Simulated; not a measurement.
# GaSb/InP: band offsets and transmission through a thin layer, part 2 of 2

Is the second crystal in GaSb/InP a barrier for electrons, for holes, or both? The lead is GaSb zinc blende(111) and the layer set into it InP zinc blende(111), on a common net of side 4.214 Å (-4.2 % and +0.0 % against typed lattice constants near PBE's). Layer spacings come from each crystal relaxed along the normal on that net, and the joins take bond lengths estimated from both crystals. The first steps treat the bulk crystals alone. LDA has lattice constants of its own, so the true strain differs.

LDA DFT, plane waves, PAW files (the session's first sound run).

So far. Step 5 (The bulk crystal and its band edges, strain -0.0001 …): The searched edges give 0.264 eV, against 0.267 eV on the mesh. Step 6 (T(E) of the stack, stack GaSb 10 / InP 2, barrier …): At the listed wavevectors the lead's channels close after +0.01 eV and open again at +0.26 eV (grid energies). At +0.46 eV, 0.2 eV over the upper of these grid energies, the mean transmission is 0.52, and at -0.19 eV it is 1.7. In the worse lead the potential repeats within 18 meV, which the program lets pass.

### Step 7. Transmission through the layer, stack GaSb 10 / InP 4, barrier thickness 6.93 Å

System of this step: GaSb (10) / InP (4). The cell holds 14 atoms: 5 Sb, 5 Ga, 2 P and 2 In. Its edges and angles: a = 4.214 Å, b = 4.214 Å, c = 24.299 Å, α = 95.0°, β = 85.0°, γ = 120.0°. Regions: 0: GaSb, 10 atoms (5 Sb and 5 Ga); 1: InP, 4 atoms (2 P and 2 In). The structure's axis is c.

A thicker layer on the same net, with the same lead.

Input file input.yaml:

```yaml
crystal:
  lattice:
    - [4.214, 0.0, 0.0]
    - [-2.107, 3.6494310515, 0.0]
    - [2.107, -1.2164770172, 24.1770671712]
  atoms:
    - { symbol: Sb, position: [0.0, 0.0, 0.0] }
    - { symbol: Ga, position: [0.320956221, 0.679043779, 0.0371313369] }
    - { symbol: Sb, position: [0.2849585976, 0.7150414024, 0.1451242071] }
    - { symbol: Ga, position: [0.6059148187, 0.3940851813, 0.182255544] }
    - { symbol: Sb, position: [0.5699171953, 0.4300828047, 0.2902484141] }
    - { symbol: Ga, position: [-0.1091265837, 0.1091265837, 0.3273797511] }
    - { symbol: Sb, position: [-0.1451242071, 0.1451242071, 0.4353726212] }
    - { symbol: Ga, position: [0.175832014, 0.824167986, 0.4725039581] }
    - { symbol: Sb, position: [0.1398343906, 0.8601656094, 0.5804968283] }
    - { symbol: Ga, position: [0.4607906116, 0.5392093884, 0.6176281652] }
    - { symbol: P, position: [0.4289408344, 0.5710591656, 0.7131774967] }
    - { symbol: In, position: [-0.2485844003, 0.2485844003, 0.745753201] }
    - { symbol: P, position: [-0.2834556597, 0.2834556597, 0.8503669791] }
    - { symbol: In, position: [0.0390191055, 0.9609808945, 0.8829426834] }
kpoints:
  mp_grid: { grid: [8, 8, 1] }
scf:
  occupations: { method: fermi_dirac, width: 0.02585 }
  max_iter: 120
hamiltonian:
  xc: lda
output:
  eigenvalues: true
  transmission:
    leads: [[4, 6]]
    kpoints: [[0.0, 0.0]]
    e_range: [-1.59, 2.11]
    de: 0.05
  write_potential: true
  write_density: true
  volumetric_format: npy
  elf: true
```

Launch:

```bash
$ dft run input.yaml --threads 4 --pin off --max-ram 10240MiB --backend cpu --events-out ev --progress --plain --runs-dir out
```

The job ended after 35 s (4 threads of Arm Neoverse V2, shared host; peak memory 1.4 GiB; 2.3 min of CPU time).

Numbers from this step:

* free energy: -62582.3067 eV
* Fermi energy: 7.936 eV
* potential step in the lower lead: 19.5 meV

One spin. Transmission, mean over the listed wavevectors against energy, zero at the Fermi level:

energy (eV), transmission, mean over the listed wavevectors and a bar:
```
    -1.59       0.93 ##########################
    -1.44       0.94 ##########################
    -1.34       0.94 ##########################
    -1.19       0.95 ##########################
    -1.09       0.99 ############################
    -0.94       1.04 #############################
    -0.84       1.06 #############################
    -0.69       1.08 ##############################
    -0.59       1.08 ##############################
    -0.54       1.08 ##############################
    -0.44       1.08 ##############################
    -0.29       1.04 #############################
    -0.19       0.92 ##########################
    -0.04       0.09 ###
     0.01       0.07 ##
     0.06       0.00 
     0.21       0.00 
     0.31       0.19 #####
     0.41       0.26 #######
     0.46       0.25 #######
     0.56       0.18 #####
     0.71       0.27 #######
     0.81       0.39 ###########
     0.96       0.53 ###############
     1.06       0.58 ################
     1.11       0.58 ################
     1.21       0.37 ##########
     1.36       0.00 
     1.46       0.00 
     1.61       0.00 
     1.71       0.00 
     1.86       0.00 
     1.96       0.00 
     2.11       0.00
```

Valence density in the ca plane at fractional y = 0.000, with atoms of Sb and In within 0.2 Å of it. It is the smooth field of the valence electrons, not physical close to the nuclei.

Ten steps, logarithmic in the rise over the least value, from '0' (0 e/Å³) to '9' (13 e/Å³), each cell a mean:
```
53222444321000112211000000000000023676422359
74223576421000001110000011111000112343211235
63223576421000000000000012332111122221100122
32122455421000000000000112333211122211000011
11111233321000001100000012333211222211000000
00001122322111122210000011222111122211000000
00000112333212234321000001111000122221000001
00000013454222356532100000000000112332111112
00000112444222467642100000000000024665321234
10001122332212356532100000000000025898522357
21111233322111233321000000000000025898532369
```
Columns run along c (16.0 Å, from fractional 0.34 to 1.00 of the cell), rows up along a (4.2 Å). Atoms in or near the plane, at fractional coordinates: In at (0.88, 0.04).

Electrostatic potential energy in the ca plane at fractional y = 0.000, with atoms of Sb and In within 0.2 Å of it. With pseudopotentials it is smooth inside the atoms' cores, unlike the true potential.

Values in eV, 6 rows by 16 columns, each cell a mean:
```
-17   6  11  11  12  12  10  -9 -11   3 -16  -3  10  10   7  10
  1   9  11  10  11  12  10  -5  -9   3 -18  -7  11  11  11  11
  8   8   9   3   7  11  11   8   7   9  -2   3  10  10   9  11
  8   8   9  -1   5  11  10  10  11  11   8  -5   5   0  -7   8
 -3   9  10   7   8  11  11  10  11  11   7 -12   0  -8 -18   4
-18   6  11  11  11  12  11   4   4   9   4   1   7   0 -12   6
```
Columns run along c (16.0 Å, from fractional 0.00 to 0.66 of the cell; values clipped at the 3rd and 97th percentile), rows up along a (4.2 Å). Atoms in or near the plane, at fractional coordinates: Sb at (0.00, 0.00).

ELF in the ca plane at fractional y = 0.000, with atoms of Sb and In within 0.2 Å of it. It is the smooth field of the valence electrons, not physical close to the nuclei.

Values, 6 rows by 16 columns, each cell a mean:
```
0.27 0.50 0.28 0.49 0.17 0.33 0.43 0.16 0.09 0.20 0.15 0.19 0.28 0.20 0.42 0.30
0.29 0.49 0.20 0.42 0.10 0.08 0.17 0.09 0.22 0.25 0.22 0.42 0.64 0.34 0.24 0.44
0.27 0.43 0.50 0.54 0.20 0.30 0.34 0.11 0.20 0.25 0.23 0.48 0.72 0.45 0.05 0.17
0.09 0.15 0.43 0.31 0.44 0.41 0.42 0.23 0.08 0.21 0.19 0.33 0.59 0.34 0.15 0.31
0.11 0.13 0.34 0.25 0.48 0.27 0.26 0.31 0.03 0.07 0.06 0.13 0.25 0.20 0.39 0.44
0.28 0.42 0.56 0.43 0.42 0.39 0.36 0.29 0.03 0.06 0.03 0.10 0.19 0.05 0.42 0.22
```
Columns run along c (16.0 Å, from fractional 0.34 to 1.00 of the cell), rows up along a (4.2 Å). Atoms in or near the plane, at fractional coordinates: In at (0.88, 0.04).

At the listed wavevectors the lead's channels close after +0.01 eV and open again at +0.26 eV (grid energies). At +0.46 eV, 0.2 eV over the upper of these grid energies, the mean transmission is 0.25, and at -0.19 eV it is 0.92. In the worse lead the potential repeats within 20 meV, which the program lets pass.

### Step 8. Transmission through the layer, stack GaSb 10 / InP 6, barrier thickness 10.25 Å

System of this step: GaSb (10) / InP (6). The cell holds 16 atoms: 5 Sb, 5 Ga, 3 P and 3 In. Cell: a = 4.214 Å, b = 4.214 Å, c = 27.601 Å, α = 85.6°, β = 94.4°, γ = 120.0°. Regions: 0: GaSb, 10 atoms (5 Sb and 5 Ga); 1: InP, 6 atoms (3 P and 3 In). The structure's axis is c.

Input file input.yaml:

```yaml
crystal:
  lattice:
    - [4.214, 0.0, 0.0]
    - [-2.107, 3.6494310515, 0.0]
    - [-2.107, 1.2164770172, 27.4939065008]
  atoms:
    - { symbol: Sb, position: [0.0, 0.0, 0.0] }
    - { symbol: Ga, position: [0.3442172823, 0.6557827177, 0.032651847] }
    - { symbol: Sb, position: [0.3758721859, 0.6241278141, 0.1276165576] }
    - { symbol: Ga, position: [0.7200894682, 0.2799105318, 0.1602684045] }
    - { symbol: Sb, position: [0.7517443717, 0.2482556283, 0.2552331152] }
    - { symbol: Ga, position: [0.095961654, -0.095961654, 0.2878849621] }
    - { symbol: Sb, position: [0.1276165576, -0.1276165576, 0.3828496728] }
    - { symbol: Ga, position: [0.4718338399, 0.5281661601, 0.4155015197] }
    - { symbol: Sb, position: [0.5034887435, 0.4965112565, 0.5104662304] }
    - { symbol: Ga, position: [0.8477060258, 0.1522939742, 0.5431180773] }
    - { symbol: P, position: [0.8757134754, 0.1242865246, 0.6271404263] }
    - { symbol: In, position: [0.2185954093, -0.2185954093, 0.6557862279] }
    - { symbol: P, position: [0.2492598323, -0.2492598323, 0.747779497] }
    - { symbol: In, position: [0.5921417662, 0.4078582338, 0.7764252986] }
    - { symbol: P, position: [0.6228061892, 0.3771938108, 0.8684185677] }
    - { symbol: In, position: [0.9656881231, 0.0343118769, 0.8970643693] }
kpoints:
  mp_grid: { grid: [8, 8, 1] }
scf:
  occupations: { method: fermi_dirac, width: 0.02585 }
  max_iter: 120
hamiltonian:
  xc: lda
output:
  eigenvalues: true
  dos: { projected: true, e_range: [-5, 7], de: 0.05 }
  transmission:
    leads: [[4, 6]]
    kpoints: [[0.0, 0.0]]
    e_range: [-1.59, 2.11]
    de: 0.05
  write_potential: true
  write_density: true
  volumetric_format: npy
checkpoint:
  write: b6.run
  compress: false
  write_wavefunctions: false
```

Elapsed: 46 s, on 4 threads; peak memory 1.7 GiB.

One spin. The transmission, mean over the listed wavevectors by energy, zero at the Fermi level:

| energy (eV) | transmission, mean over the listed wavevectors |
| --- | --- |
| -1.59 | 0.925 |
| -1.44 | 0.922 |
| -1.34 | 0.923 |
| -1.19 | 0.928 |
| -1.14 | 1.36 |
| -1.09 | 1.34 |
| -0.94 | 1.02 |
| -0.84 | 0.998 |
| -0.69 | 0.987 |
| -0.59 | 0.981 |
| -0.44 | 0.960 |
| -0.29 | 0.897 |
| -0.19 | 0.728 |
| -0.04 | 0.0104 |
| 0.01 | 0.00777 |
| 0.06 | 6.5e-4 |
| 0.21 | 0 |
| 0.31 | 0.145 |
| 0.41 | 0.347 |
| 0.46 | 0.0326 |
| 0.56 | 0.174 |
| 0.66 | 0.201 |
| 0.71 | 0.194 |
| 0.81 | 0.171 |
| 0.96 | 0.140 |
| 1.11 | 0.115 |
| 1.21 | 0.0749 |
| 1.36 | 0 |
| 1.46 | 0 |
| 1.61 | 0 |
| 1.71 | 0 |
| 1.86 | 0 |
| 1.96 | 0 |
| 2.11 | 0 |

At the listed wavevectors the lead's channels close after +0.06 eV and open again at +0.26 eV (grid energies). At +0.46 eV, 0.2 eV over the upper of these grid energies, the mean transmission is 0.033, and at -0.14 eV it is 0.40. In the worse lead the potential repeats within 21 meV, which the program lets pass.

### Step 9. Side by side

Times are for 4 threads of Arm Neoverse V2, shared host. The series side by side:

| no. | barrier thickness (Å) | potential step in the lower lead (meV) | time | memory (GiB) |
| --- | --- | --- | --- | --- |
| 1 | 3.62 | 17.8 | 14 s | 1.0 |
| 2 | 6.93 | 19.5 | 35 s | 1.4 |
| 3 | 10.25 | 20.9 | 46 s | 1.7 |

The runs together. Table of transmission, mean over the listed wavevectors by energy, zero at the Fermi level:

| energy (eV) | 3.62 | 6.93 | 10.25 |
| --- | --- | --- | --- |
| -1.390 | 0.974 | 0.942 | 0.923 |
| -1.190 | 0.978 | 0.953 | 0.928 |
| -1.140 | 1.01 | 0.964 | 1.36 |
| -0.990 | 1.17 | 1.03 | 1.04 |
| -0.790 | 1.39 | 1.07 | 0.993 |
| -0.590 | 1.56 | 1.08 | 0.981 |
| -0.540 | 1.59 | 1.08 | 0.976 |
| -0.390 | 1.68 | 1.07 | 0.947 |
| -0.290 | 1.71 | 1.04 | 0.897 |
| -0.190 | 1.66 | 0.920 | 0.728 |
| 0.010 | 0.403 | 0.0653 | 0.00777 |
| 0.210 | 0 | 0 | 0 |
| 0.410 | 0.283 | 0.261 | 0.347 |
| 0.610 | 0.855 | 0.157 | 0.200 |
| 0.810 | 0.940 | 0.390 | 0.171 |
| 0.860 | 0.946 | 0.445 | 0.160 |
| 1.010 | 0.906 | 0.561 | 0.132 |
| 1.060 | 0.857 | 0.578 | 0.124 |
| 1.210 | 0.156 | 0.374 | 0.0749 |
| 1.410 | 0 | 0 | 0 |
| 1.610 | 0 | 0 | 0 |
| 1.810 | 0 | 0 | 0 |
| 2.010 | 0 | 0 | 0 |

### Step 10. Aligning the bands

This step: Band offsets by the line-up of averaged potentials, LDA DFT, plane waves, PAW files.

The middles of both crystals in the thickest stack are taken as bulk-like. The averaged potential there ties each bulk run's band edges to one scale.

Input file align.yaml:

```yaml
offset:
  left: { bulk: { run: GaSb.run }, window: [4.87, 10.618], period: 3.5087 }
  right: { bulk: { run: InP.run }, window: [19.83, 23.248], period: 3.3168 }
  interface: { run: b6.run, axis: 3 }
```

Launch:

```bash
$ dft align-bands align.yaml -- --threads 4 --pin off
```

The job ended after 0.07 s (4 threads).

This step gave:

```yaml
valence_band_offset: -0.6821 eV
conduction_band_offset: -0.6004 eV
line_up_of_the_mean_potentials: -1.237 eV
climb_of_the_potential_across_the_left_window: 0.01004 eV
climb_of_the_potential_across_the_right_window: -0.001416 eV
```

The valence offset is -0.68 eV. Inside the windows the averaged potential varies by 0.015 eV at most, within the program's limit of 0.03 eV. By hand: the valence edge lies +2.931 eV from the mean potential in the first crystal and +3.486 eV in the second, and the means differ by -1.237 eV across the join, so the offset is (+3.486) − (+2.931) + (-1.237) = -0.682 eV.

### Step 11. The alignment as a diagram

This step: Band alignment, LDA DFT, plane waves, PAW files.

No new run: the edges on one scale.

Band alignment, in eV, zero at the valence edge of the left side:

|  | conduction bottom | valence top |
| --- | --- | --- |
| GaSb (LDA) | 0.18 | 0.00 |
| InP (LDA) | -0.42 | -0.68 |

### Step 12. Relaxing the interfaces

This step: LDA DFT, plane waves, PAW files.

The stack is relaxed at a fixed cell, since the spacings at the joins were only estimated. The total length stays as laid. The atoms in the middle of the lead are held.

input.yaml: that of step 8 with these lines changed.

```diff
@@ -25,3 +25,3 @@
 scf:
-  occupations: { method: fermi_dirac, width: 0.02585 }
+  occupations: { method: fixed }
   max_iter: 120
@@ -29,16 +29,7 @@
   xc: lda
+relax:
+  f_tol: 0.03
+  max_steps: 40
+  constraints: [{ sites: [2, 3, 4, 5, 6, 7] }]
 output:
-  eigenvalues: true
-  dos: { projected: true, e_range: [-5, 7], de: 0.05 }
-  transmission:
-    leads: [[4, 6]]
-    kpoints: [[0.0, 0.0]]
-    e_range: [-1.59, 2.11]
-    de: 0.05
-  write_potential: true
-  write_density: true
-  volumetric_format: npy
-checkpoint:
-  write: b6.run
-  compress: false
-  write_wavefunctions: false
+  forces: true
```

Launch:

```bash
$ dft run input.yaml --threads 4 --pin off --max-ram 10240MiB --backend cpu --events-out ev --progress --plain --runs-dir out
```

The job ended after 3.4 min (4 threads; peak memory 1.7 GiB).

Residual by cycle:

cycle, log10 residual and a bar from the least value:
```
        1       -0.4 ##############################
       12       -4.1 #
       23       -4.2 
       33       -4.1 #
       44       -4.1 #
       55       -4.1 
       66       -4.1 #
       77       -4.2 
       88       -4.1 #
       98       -4.2 
      109       -4.1 #
      120       -4.2
```

After 120 cycles the residual stands at 6.6e-5, against 7.1e-5 at cycle 61 and a least value of 4.7e-5. The cap of 120 cycles in the input ended the loop.

The program's message: “Error: did not converge after 120 iterations: dr2 = 6.60e-5 (threshold 2.25e-5), under the density mixer `msr1`, which `scf.mixing.algorithm: auto` chose by the deck's other keys (type `scf.mixing.alg …”

### Step 13. A repeat with changed settings

This step: LDA DFT, plane waves, PAW files; ballistic transmission by layer matching, the first crystal as both leads; changed: output.transmission.bias = [0.5].

System of this step: GaSb (10) / InP (2). The cell holds 12 atoms: 5 Sb, 5 Ga, 1 P and 1 In. Cell: a = 4.214 Å, b = 4.214 Å, c = 20.860 Å, α = 90.0°, β = 90.0°, γ = 120.0°. Regions: 0: GaSb, 10 atoms (5 Sb and 5 Ga); 1: InP, 2 atoms (1 P and 1 In). The structure's axis is c.

This run repeats an earlier one, its twin (the barrier run, GaSb 10 / InP 2), with one setting changed (output.transmission.bias; files written aside). The setting was drawn as a possible misstep, on purpose. Where the input is shown as a difference, that is against the step before, not the twin.

Input file input.yaml:

```yaml
crystal:
  lattice:
    - [4.214, 0.0, 0.0]
    - [-2.107, 3.6494310515, 0.0]
    - [0.0, 0.0, 20.8602278415]
  atoms:
    - { symbol: Sb, position: [0.0, 0.0, 0.0] }
    - { symbol: Ga, position: [0.3333333333, 0.6666666667, 0.0430353318] }
    - { symbol: Sb, position: [0.3333333333, 0.6666666667, 0.168199395] }
    - { symbol: Ga, position: [0.6666666667, 0.3333333333, 0.2112347268] }
    - { symbol: Sb, position: [0.6666666667, 0.3333333333, 0.33639879] }
    - { symbol: Ga, position: [0.0, 0.0, 0.3794341218] }
    - { symbol: Sb, position: [0.0, 0.0, 0.504598185] }
    - { symbol: Ga, position: [0.3333333333, 0.6666666667, 0.5476335168] }
    - { symbol: Sb, position: [0.3333333333, 0.6666666667, 0.67279758] }
    - { symbol: Ga, position: [0.6666666667, 0.3333333333, 0.7158329118] }
    - { symbol: P, position: [0.6666666667, 0.3333333333, 0.8265748761] }
    - { symbol: In, position: [0.0, 0.0, 0.8643302159] }
kpoints:
  mp_grid: { grid: [8, 8, 1] }
scf:
  occupations: { method: fermi_dirac, width: 0.02585 }
  max_iter: 120
hamiltonian:
  xc: lda
output:
  eigenvalues: true
  transmission:
    leads: [[4, 6]]
    kpoints: [[0.0, 0.0]]
    e_range: [-1.59, 2.11]
    de: 0.05
    bias: [0.5]
  write_potential: true
  write_density: true
  volumetric_format: npy
```

It took 0.02 s on 4 threads; peak memory 0.022 GiB.

The program refused the input before any cycle.

The program's message: “Error: YAML parse error: error: line 33 column 5: unknown field `bias`, expected one of leads, temperature, e_range, de, kmesh, mesh_tolerance, kpoints, reduced_basis”

The change that led to it: output.transmission.bias = [0.5].

### Step 14. What came out

- valence-band offset (barrier less lead): -0.682 eV
- conduction-band offset (barrier less lead): -0.600 eV

On joins as laid the valence offset is -0.68 eV and the conduction offset -0.60 eV. The gap is broken (type III): one crystal's valence edge lies above the other's conduction edge. The offsets join the lowest edges, whatever their valley, so carriers of one wavevector can meet a higher barrier. A semilocal functional narrows gaps, and that error enters the offsets. The transmission is the mean over the listed wavevectors alone, without spin-orbit coupling.

[Logs are printed without paths, hosts, clocks, repeated set-up lines and the standing remarks that a program may print on its own settings, such as how far it seeks lower states.]

[Hosts, paths, dates, database ids (printed as entryN), source tags and the programs' standing remarks are cut or masked in the printed files.]
